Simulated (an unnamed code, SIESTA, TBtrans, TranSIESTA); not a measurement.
# Pb chain with one Pt atom in line: electron transport, part 3 of 4

A study of how the conductance of Pb chain with one Pt atom in line changes with the level of theory. The current runs along the third cell vector; the first and last atoms are layers of the leads.

SIESTA 5.4.2, TranSIESTA 5.4.2, TBtrans 5.4.2 and the unnamed code; PBE, numerical atomic orbitals (DZP), PseudoDojo norm-conserving files converted to PSML; other levels are named step by step (the session's first sound run).

So far, transmission at the Fermi level: step 4 (T(E) at 0 V, case PBE, DZP) 2.22; step 7 (case energy shift 0.02 Ry) 2.27. Also open channels of the lead: step 4 3.00.

## Step 8: The junction at zero bias, case basis TZP

This step: PBE, numerical atomic orbitals (TZP), PseudoDojo norm-conserving files converted to PSML; open system by non-equilibrium Green functions (TranSIESTA 5.4.2).

Changed here: basis TZP. A smaller basis is cheaper as a rule and a larger one more complete; the conductance shows what that is worth. The electrode was run again at this level first.

File DEV.fdf:

```
SystemLabel DEV
NumberOfAtoms 11
NumberOfSpecies 2
%block ChemicalSpeciesLabel
  1 82 Pb
  2 78 Pt
%endblock ChemicalSpeciesLabel
LatticeConstant 1.0 Ang
%block LatticeVectors
  9.000000 0.000000 0.000000
  0.000000 9.000000 0.000000
  0.000000 0.000000 31.391000
%endblock LatticeVectors
AtomicCoordinatesFormat Ang
%block AtomicCoordinatesAndAtomicSpecies
  4.500000 4.500000 1.450000 1
  4.500000 4.500000 4.350000 1
  4.500000 4.500000 7.250000 1
  4.500000 4.500000 10.150000 1
  4.500000 4.500000 13.050000 1
  4.500000 4.500000 15.695500 2
  4.500000 4.500000 18.341000 1
  4.500000 4.500000 21.241000 1
  4.500000 4.500000 24.141000 1
  4.500000 4.500000 27.041000 1
  4.500000 4.500000 29.941000 1
%endblock AtomicCoordinatesAndAtomicSpecies
XC.Functional GGA
XC.Authors PBE
PAO.BasisSize TZP
PAO.EnergyShift 0.01 Ry
PAO.SplitNorm 0.15
Mesh.Cutoff 300 Ry
ElectronicTemperature 300 K
Spin non-polarized
MaxSCFIterations 200
SCF.MustConverge true
SCF.DM.Tolerance 0.002
SCF.H.Tolerance 0.03 eV
TS.SCF.DM.Tolerance 0.0001
TS.SCF.H.Tolerance 2.205e-04 Ry
SCF.Mixer.Method Pulay
SCF.Mixer.Weight 0.1
SCF.Mixer.History 10
WriteMullikenPop 1
%block kgrid.MonkhorstPack
  1 0 0 0.0
  0 1 0 0.0
  0 0 5 0.0
%endblock kgrid.MonkhorstPack
%block TS.Elecs
  Left
  Right
%endblock TS.Elecs
%block TS.Elec.Left
  HS ELEC.TSHS
  chemical-potential Left
  semi-inf-direction -A3
  electrode-position 1
  bulk true
  Eta 0.0001 eV
  Out-of-core true
  tbt.Out-of-core false
%endblock TS.Elec.Left
%block TS.Elec.Right
  HS ELEC.TSHS
  chemical-potential Right
  semi-inf-direction +A3
  electrode-position end -1
  bulk true
  Eta 0.0001 eV
  Out-of-core true
  tbt.Out-of-core false
%endblock TS.Elec.Right
%block TS.ChemPots
  Left
  Right
%endblock TS.ChemPots
%block TS.ChemPot.Left
  mu V/2
  contour.eq
    begin
      C-Left
      T-Left
    end
%endblock TS.ChemPot.Left
%block TS.Contour.C-Left
  part circle
  from -120.0 eV + V/2 to -10 kT + V/2
  points 40
  method g-legendre
%endblock TS.Contour.C-Left
%block TS.Contour.T-Left
  part tail
  from prev to inf
  points 10
  method g-fermi
%endblock TS.Contour.T-Left
%block TS.ChemPot.Right
  mu -V/2
  contour.eq
    begin
      C-Right
      T-Right
    end
%endblock TS.ChemPot.Right
%block TS.Contour.C-Right
  part circle
  from -120.0 eV - V/2 to -10 kT - V/2
  points 40
  method g-legendre
%endblock TS.Contour.C-Right
%block TS.Contour.T-Right
  part tail
  from prev to inf
  points 10
  method g-fermi
%endblock TS.Contour.T-Right
TS.Elecs.Neglect.Principal true
TS.Contours.Eq.Pole 2.5 eV
%block TS.Contours.nEq
  neq
%endblock TS.Contours.nEq
%block TS.Contour.nEq.neq
  part line
  from -|V|/2 - 5 kT to |V|/2 + 5 kT
  delta 0.02 eV
  method mid-rule
%endblock TS.Contour.nEq.neq
SaveElectrostaticPotential true
DM.UseSaveDM true
SolutionMethod transiesta
TS.Voltage 0 eV
TS.SCF.dQ.Converge false
TS.Contours.nEq.Eta 0.005 eV
```

Started as:

```bash
OMP_NUM_THREADS=1 mpirun -n 2 siesta DEV.fdf > tzp.scf0.out
```

The log of the run:

```text
[...]
initatomlists: Number of atoms, orbitals, and projectors:     11   245   212
siesta: k-grid: Number of k-points = 3
ts: Voltage                                         =    0.0000 Volts
Attempting to read DM, EDM from TSDE file... Failed...
Attempting to read DM from file... Failed...
InitMesh: MESH = 96 x 96 x 360 = 3317760
[...]
iscf     Eharris(eV)        E_KS(eV)     FreeEng(eV)     dDmax    Ef(eV) dHmax(eV)
[...]
ts-scf:   10   -25962.244273   -25962.242001   -25962.242001  0.000268 -3.844535  0.007398
[...]
ts-q:    73.036    41.063     0.952    41.063     0.952 -0.332E-02
ts-scf:   13   -25962.238279   -25962.237778   -25962.237778  0.000010 -3.844535  0.000172
[...]
SCF Convergence by DM+H criterion
max |DM_out - DM_in|         :     0.0000101237
max |H_out - H_in|      (eV) :     0.0001723200
     Q(TS) - Q(dev)          :    -0.0033230019
SCF cycle converged after 13 iterations
Total charge                  [Q]  :    157.99668
Excess charge                [dQ]  : -3.32300E-03
siesta:         Total =  -22677.362759
siesta:         Fermi =      -3.844535
dhscf: Vacuum level (max, mean) =    0.386761    0.039803 eV
Job completed
```

The open region is not held to a fixed charge; it ends 0.0033 electron under neutrality, which is small.

## Step 9: Transmission at zero bias, case basis TZP

This step: PBE, numerical atomic orbitals (TZP), PseudoDojo norm-conserving files converted to PSML; open system by non-equilibrium Green functions (TBtrans 5.4.2).

File TBT.fdf:

```
TS.Voltage 0 eV
%block TBT.k
  1 0 0 0.0
  0 1 0 0.0
  0 0 1 0.0
%endblock TBT.k
%block TBT.Contour.line
  from -2.0125 eV to 2.0125 eV
  delta 0.025 eV
  method mid-rule
%endblock TBT.Contour.line
TBT.T.Bulk true
TBT.DOS.Gf true
TBT.T.Eig 3
TBT.Elecs.Eta 0.0001 eV
TBT.DOS.A true
TBT.Current.Orb true
%include DEV.fdf
```

Started as:

```bash
OMP_NUM_THREADS=1 mpirun -n 2 tbtrans TBT.fdf > tzp.tbt0.out
```

The log of the run:

```text
[set-up: chosen lines alone; mixer, timer, moment and ruler lines and repeats of a warning are left out throughout]
                           *  WELCOME TO TBtrans  *
reinit: Reading from file TBT.fdf
reinit: System Label: DEV
tbt: Number of transport k-points = 1
tbt: Electronic temperature (reference)             =  300.0000 K
tbt: No applied bias
tbt:           >> Electrodes <<
tbt: >> Left
tbt:   Chemical shift                               =    0.000000 eV
tbt:   Electronic temperature                       =  300.000000 K
[...]
tbt:   Chemical shift                               =    0.000000 eV
tbt:   Electronic temperature                       =  300.000000 K
tbt:   Electrode self-energy imaginary Eta          =  0.1000E-03 eV
ts:              >> TBtrans contour <<
 Left principal cell is perfect!
 Right principal cell is perfect!
Region (5): [A]-device
  [ 4 -- 8 ]
  [ 1 -- 3 ]
  [ 4 -- 5 ]
  [ 9 -- 11 ]
  [ 7 -- 8 ]
Region (3): [TRI] device region
tbt: Estimated file size of DEV.TBT.nc: 6.705 MB
[...]
Currents (ensure entire Fermi function window):
Left -> Right, V [V] / I [A]:  0.00000     V /  0.00000     A
Left -> Right, V [V] / P [W]:  0.00000     V /  0.00000     W
```

One spin. The transmission by energy, zero at the Fermi level:

energy (eV), transmission and a bar:
```
   -2.000       0.86 #########
   -1.900       0.90 ##########
   -1.800       0.93 ##########
   -1.700       0.95 ###########
   -1.600       0.97 ###########
   -1.500       0.98 ###########
   -1.400       0.98 ###########
   -1.300       0.99 ###########
   -1.200       0.99 ###########
   -1.175       0.99 ###########
   -1.100       0.99 ###########
   -1.000       0.98 ###########
   -0.900       0.97 ###########
   -0.800       0.92 ##########
   -0.700       0.66 ######
   -0.600       0.22 
   -0.500       0.98 ###########
   -0.400       1.48 ##################
   -0.300       1.79 #######################
   -0.200       2.00 ##########################
   -0.100       2.14 ############################
    0.000       2.22 #############################
    0.100       2.27 ##############################
    0.200       2.29 ##############################
    0.250       2.30 ##############################
    0.300       2.29 ##############################
    0.400       2.28 ##############################
    0.500       2.26 ##############################
    0.600       2.24 #############################
    0.700       2.21 #############################
    0.800       2.18 ############################
    0.900       2.15 ############################
    1.000       2.13 ############################
    1.100       2.11 ###########################
    1.200       2.09 ###########################
    1.300       2.07 ###########################
    1.400       2.06 ###########################
    1.500       2.05 ##########################
    1.600       2.04 ##########################
    1.700       2.03 ##########################
    1.800       2.02 ##########################
    1.900       2.01 ##########################
    2.000       1.99 ##########################
```

The conductance is 2.22 G0, within 0.5 % of that of the case PBE, DZP. The largest eigenchannels at the Fermi level pass 0.87, 0.68 and 0.68.

## Step 10: The junction at zero bias, case two zetas on s and p semicore shells

This step: PBE, numerical atomic orbitals (DZP), PseudoDojo norm-conserving files converted to PSML; open system by non-equilibrium Green functions (TranSIESTA 5.4.2).

Changed here: two zetas on s and p semicore shells. A second zeta on the semicore shells lowers the energy and can shift d bands. The electrode was run again at this level first.

Edit DEV.fdf of step 8 so:

```diff
@@ -29,3 +29,3 @@
 XC.Authors PBE
-PAO.BasisSize TZP
+PAO.BasisSize DZP
 PAO.EnergyShift 0.01 Ry
@@ -45,2 +45,13 @@
 WriteMullikenPop 1
+%block PAO.Basis
+Pt 4
+  n=5 0 2
+    0.0 0.0
+  n=6 0 2 P 1
+    0.0 0.0
+  n=5 1 2
+    0.0 0.0
+  n=5 2 2
+    0.0 0.0
+%endblock PAO.Basis
 %block kgrid.MonkhorstPack
```

Started as:

```bash
OMP_NUM_THREADS=1 mpirun -n 2 siesta DEV.fdf > semicore.scf0.out
```

The log of the run:

```text
[...]
initatomlists: Number of atoms, orbitals, and projectors:     11   203   212
siesta: k-grid: Number of k-points = 3
ts: Voltage                                         =    0.0000 Volts
Attempting to read DM, EDM from TSDE file... Failed...
Attempting to read DM from file... Failed...
InitMesh: MESH = 96 x 96 x 360 = 3317760
[...]
iscf     Eharris(eV)        E_KS(eV)     FreeEng(eV)     dDmax    Ef(eV) dHmax(eV)
[...]
ts-scf:   10   -25961.889004   -25961.890437   -25961.890437  0.000196 -3.853100  0.003232
[...]
ts-q:    73.060    41.082     0.932    41.082     0.932 -0.324E-02
ts-scf:   13   -25961.890014   -25961.889671   -25961.889671  0.000010 -3.853100  0.000171
[...]
SCF Convergence by DM+H criterion
max |DM_out - DM_in|         :     0.0000104941
max |H_out - H_in|      (eV) :     0.0001714505
     Q(TS) - Q(dev)          :    -0.0032415860
SCF cycle converged after 13 iterations
Total charge                  [Q]  :    157.99676
Excess charge                [dQ]  : -3.24159E-03
siesta:         Total =  -22677.066370
siesta:         Fermi =      -3.853100
dhscf: Vacuum level (max, mean) =    0.389580    0.042622 eV
Job completed
```

The open region is not held to a fixed charge; it ends 0.0032 electron under neutrality, which is small.

## Step 11: T(E) at 0 V, case two zetas on s and p semicore shells

This step: PBE, numerical atomic orbitals (DZP), PseudoDojo norm-conserving files converted to PSML; open system by non-equilibrium Green functions (TBtrans 5.4.2).

TBT.fdf is that of step 9.

Started as:

```bash
OMP_NUM_THREADS=1 mpirun -n 2 tbtrans TBT.fdf > semicore.tbt0.out
```

The log of the run:

```text
[set-up: chosen lines alone; mixer, timer, moment and ruler lines and repeats of a warning are left out throughout]
                           *  WELCOME TO TBtrans  *
reinit: Reading from file TBT.fdf
reinit: System Label: DEV
tbt: Number of transport k-points = 1
tbt: Electronic temperature (reference)             =  300.0000 K
tbt: No applied bias
tbt:           >> Electrodes <<
tbt: >> Left
tbt:   Chemical shift                               =    0.000000 eV
tbt:   Electronic temperature                       =  300.000000 K
[...]
tbt:   Chemical shift                               =    0.000000 eV
tbt:   Electronic temperature                       =  300.000000 K
tbt:   Electrode self-energy imaginary Eta          =  0.1000E-03 eV
ts:              >> TBtrans contour <<
 Left principal cell is perfect!
 Right principal cell is perfect!
Region (5): [A]-device
  [ 4 -- 8 ]
  [ 1 -- 3 ]
  [ 4 -- 5 ]
  [ 9 -- 11 ]
  [ 7 -- 8 ]
Region (3): [TRI] device region
tbt: Estimated file size of DEV.TBT.nc: 4.700 MB
[...]
Currents (ensure entire Fermi function window):
Left -> Right, V [V] / I [A]:  0.00000     V /  0.00000     A
Left -> Right, V [V] / P [W]:  0.00000     V /  0.00000     W
```

One spin. Table of transmission by energy, zero at the Fermi level:

energy (eV), transmission and a bar:
```
   -2.000       0.87 #########
   -1.900       0.91 ##########
   -1.800       0.94 ##########
   -1.700       0.96 ###########
   -1.600       0.97 ###########
   -1.500       0.98 ###########
   -1.400       0.99 ###########
   -1.300       0.99 ###########
   -1.200       0.99 ###########
   -1.175       0.99 ###########
   -1.100       0.99 ###########
   -1.000       0.99 ###########
   -0.900       0.98 ###########
   -0.800       0.93 ##########
   -0.700       0.70 #######
   -0.600       0.22 
   -0.500       0.97 ###########
   -0.400       1.47 ##################
   -0.300       1.78 #######################
   -0.200       2.00 ##########################
   -0.100       2.14 ############################
    0.000       2.23 #############################
    0.100       2.28 ##############################
    0.200       2.30 ##############################
    0.275       2.30 ##############################
    0.300       2.30 ##############################
    0.400       2.29 ##############################
    0.500       2.27 ##############################
    0.600       2.25 #############################
    0.700       2.22 #############################
    0.800       2.19 ############################
    0.900       2.16 ############################
    1.000       2.14 ############################
    1.100       2.12 ###########################
    1.200       2.10 ###########################
    1.300       2.08 ###########################
    1.400       2.07 ###########################
    1.500       2.06 ##########################
    1.600       2.05 ##########################
    1.700       2.04 ##########################
    1.800       2.03 ##########################
    1.900       2.02 ##########################
    2.000       2.00 ##########################
```

The conductance is 2.22 G0, within 0.5 % of that of the case PBE, DZP. The largest eigenchannels at the Fermi level pass 0.86, 0.68 and 0.68.

## Step 12: The junction at zero bias, case basis SZ

This step: PBE, numerical atomic orbitals (SZ), PseudoDojo norm-conserving files converted to PSML; open system by non-equilibrium Green functions (TranSIESTA 5.4.2).

Changed here: basis SZ. A smaller basis is cheaper as a rule and a larger one more complete; the conductance shows what that is worth. The electrode was run again at this level first.

Edit DEV.fdf of step 10 so:

```diff
@@ -29,3 +29,3 @@
 XC.Authors PBE
-PAO.BasisSize DZP
+PAO.BasisSize SZ
 PAO.EnergyShift 0.01 Ry
@@ -45,13 +45,2 @@
 WriteMullikenPop 1
-%block PAO.Basis
-Pt 4
-  n=5 0 2
-    0.0 0.0
-  n=6 0 2 P 1
-    0.0 0.0
-  n=5 1 2
-    0.0 0.0
-  n=5 2 2
-    0.0 0.0
-%endblock PAO.Basis
 %block kgrid.MonkhorstPack
```

Started as:

```bash
OMP_NUM_THREADS=1 mpirun -n 2 siesta DEV.fdf > sz.scf0.out
```

The log of the run:

```text
[...]
initatomlists: Number of atoms, orbitals, and projectors:     11   100   212
siesta: k-grid: Number of k-points = 3
ts: Voltage                                         =    0.0000 Volts
Attempting to read DM, EDM from TSDE file... Failed...
Attempting to read DM from file... Failed...
InitMesh: MESH = 96 x 96 x 360 = 3317760
[...]
iscf     Eharris(eV)        E_KS(eV)     FreeEng(eV)     dDmax    Ef(eV) dHmax(eV)
[...]
ts-scf:    9   -26008.170050   -26008.168757   -26008.168757  0.000238 -3.635318  0.006966
[...]
ts-q:    73.294    41.297     0.707    41.297     0.707  0.636E-02
ts-scf:   12   -26008.169442   -26008.169486   -26008.169486  0.000004 -3.635318  0.001597
[...]
SCF Convergence by DM+H criterion
max |DM_out - DM_in|         :     0.0000038123
max |H_out - H_in|      (eV) :     0.0015969965
     Q(TS) - Q(dev)          :     0.0063572834
SCF cycle converged after 12 iterations
Total charge                  [Q]  :    158.00636
Excess charge                [dQ]  :  6.35728E-03
siesta:         Total =  -22666.069925
siesta:         Fermi =      -3.635318
dhscf: Vacuum level (max, mean) =    0.002984   -0.074887 eV
Job completed
```

The open region is not held to a fixed charge; it ends 0.0064 electron over neutrality, which is small.

## Step 13: Transmission at zero bias, case basis SZ

This step: PBE, numerical atomic orbitals (SZ), PseudoDojo norm-conserving files converted to PSML; open system by non-equilibrium Green functions (TBtrans 5.4.2).

TBT.fdf is that of step 11.

Started as:

```bash
OMP_NUM_THREADS=1 mpirun -n 2 tbtrans TBT.fdf > sz.tbt0.out
```

The log of the run:

```text
[set-up: chosen lines alone; mixer, timer, moment and ruler lines and repeats of a warning are left out throughout]
                           *  WELCOME TO TBtrans  *
reinit: Reading from file TBT.fdf
reinit: System Label: DEV
tbt: Number of transport k-points = 1
tbt: Electronic temperature (reference)             =  300.0000 K
tbt: No applied bias
tbt:           >> Electrodes <<
tbt: >> Left
tbt:   Chemical shift                               =    0.000000 eV
tbt:   Electronic temperature                       =  300.000000 K
[...]
tbt:   Chemical shift                               =    0.000000 eV
tbt:   Electronic temperature                       =  300.000000 K
tbt:   Electrode self-energy imaginary Eta          =  0.1000E-03 eV
ts:              >> TBtrans contour <<
 Left principal cell is perfect!
 Right principal cell is perfect!
Region (5): [A]-device
  [ 4 -- 8 ]
  [ 1 -- 3 ]
  [ 4 -- 5 ]
  [ 9 -- 11 ]
  [ 7 -- 8 ]
Region (3): [TRI] device region
tbt: Estimated file size of DEV.TBT.nc: 1.148 MB
[...]
Currents (ensure entire Fermi function window):
Left -> Right, V [V] / I [A]:  0.00000     V /  0.00000     A
Left -> Right, V [V] / P [W]:  0.00000     V /  0.00000     W
```

One spin. The transmission by energy, zero at the Fermi level:

energy (eV), transmission and a bar from the least value:
```
   -2.000       0.88 
   -1.900       0.93 #
   -1.800       0.96 #
   -1.700       0.98 ##
   -1.600       0.99 ##
   -1.500       1.00 ##
   -1.400       1.00 ##
   -1.300       1.00 ##
   -1.200       1.00 ##
   -1.100       1.00 ##
   -1.000       1.00 ##
   -0.900       1.00 ##
   -0.800       1.00 ##
   -0.700       1.19 ######
   -0.600       1.57 #############
   -0.550       1.63 ##############
   -0.500       1.16 #####
   -0.400       1.77 ################
   -0.300       2.15 #######################
   -0.200       2.32 ###########################
   -0.100       2.42 ############################
    0.000       2.47 #############################
    0.100       2.50 ##############################
    0.200       2.51 ##############################
    0.300       2.50 ##############################
    0.400       2.48 ##############################
    0.500       2.46 #############################
    0.600       2.42 ############################
    0.700       2.38 ############################
    0.800       2.34 ###########################
    0.900       2.29 ##########################
    1.000       2.24 #########################
    1.100       2.19 ########################
    1.200       2.13 #######################
    1.300       2.08 ######################
    1.400       2.02 #####################
    1.500       1.97 ####################
    1.600       1.91 ###################
    1.700       1.85 ##################
    1.800       1.78 #################
    1.900       1.72 ###############
    2.000       1.65 ##############
```

The conductance is 2.47 G0, 11 % over that of the case PBE, DZP. The largest eigenchannels at the Fermi level pass 0.86, 0.81 and 0.81. The density of states has a one-point peak at -0.10 eV that leaves no mark in T(E): a state that the leads don't reach. Once a bias window covers it, its filling is not fixed by the method. By hand: Mott's formula S = −(π²k²T/3e) d ln T/dE has the factor 7.33 µV/K × eV at 300 K; T(−0.05 eV) = 2.450 and T(+0.05 eV) = 2.490 give a slope of 0.162 per eV and S ≈ -1.18 µV/K, against -1.22 from the full integral.

[end of part 3 of 4]

[Logs are printed without paths, hosts, clocks, repeated set-up lines and the standing remarks that a program may print on its own settings, such as how far it seeks lower states.]

[Hosts, paths, dates, database ids (printed as entryN), source tags and the programs' standing remarks are cut or masked in the printed files.]

[The hand estimate by Mott's formula is printed only where it lies within 25 % of the full integral.]
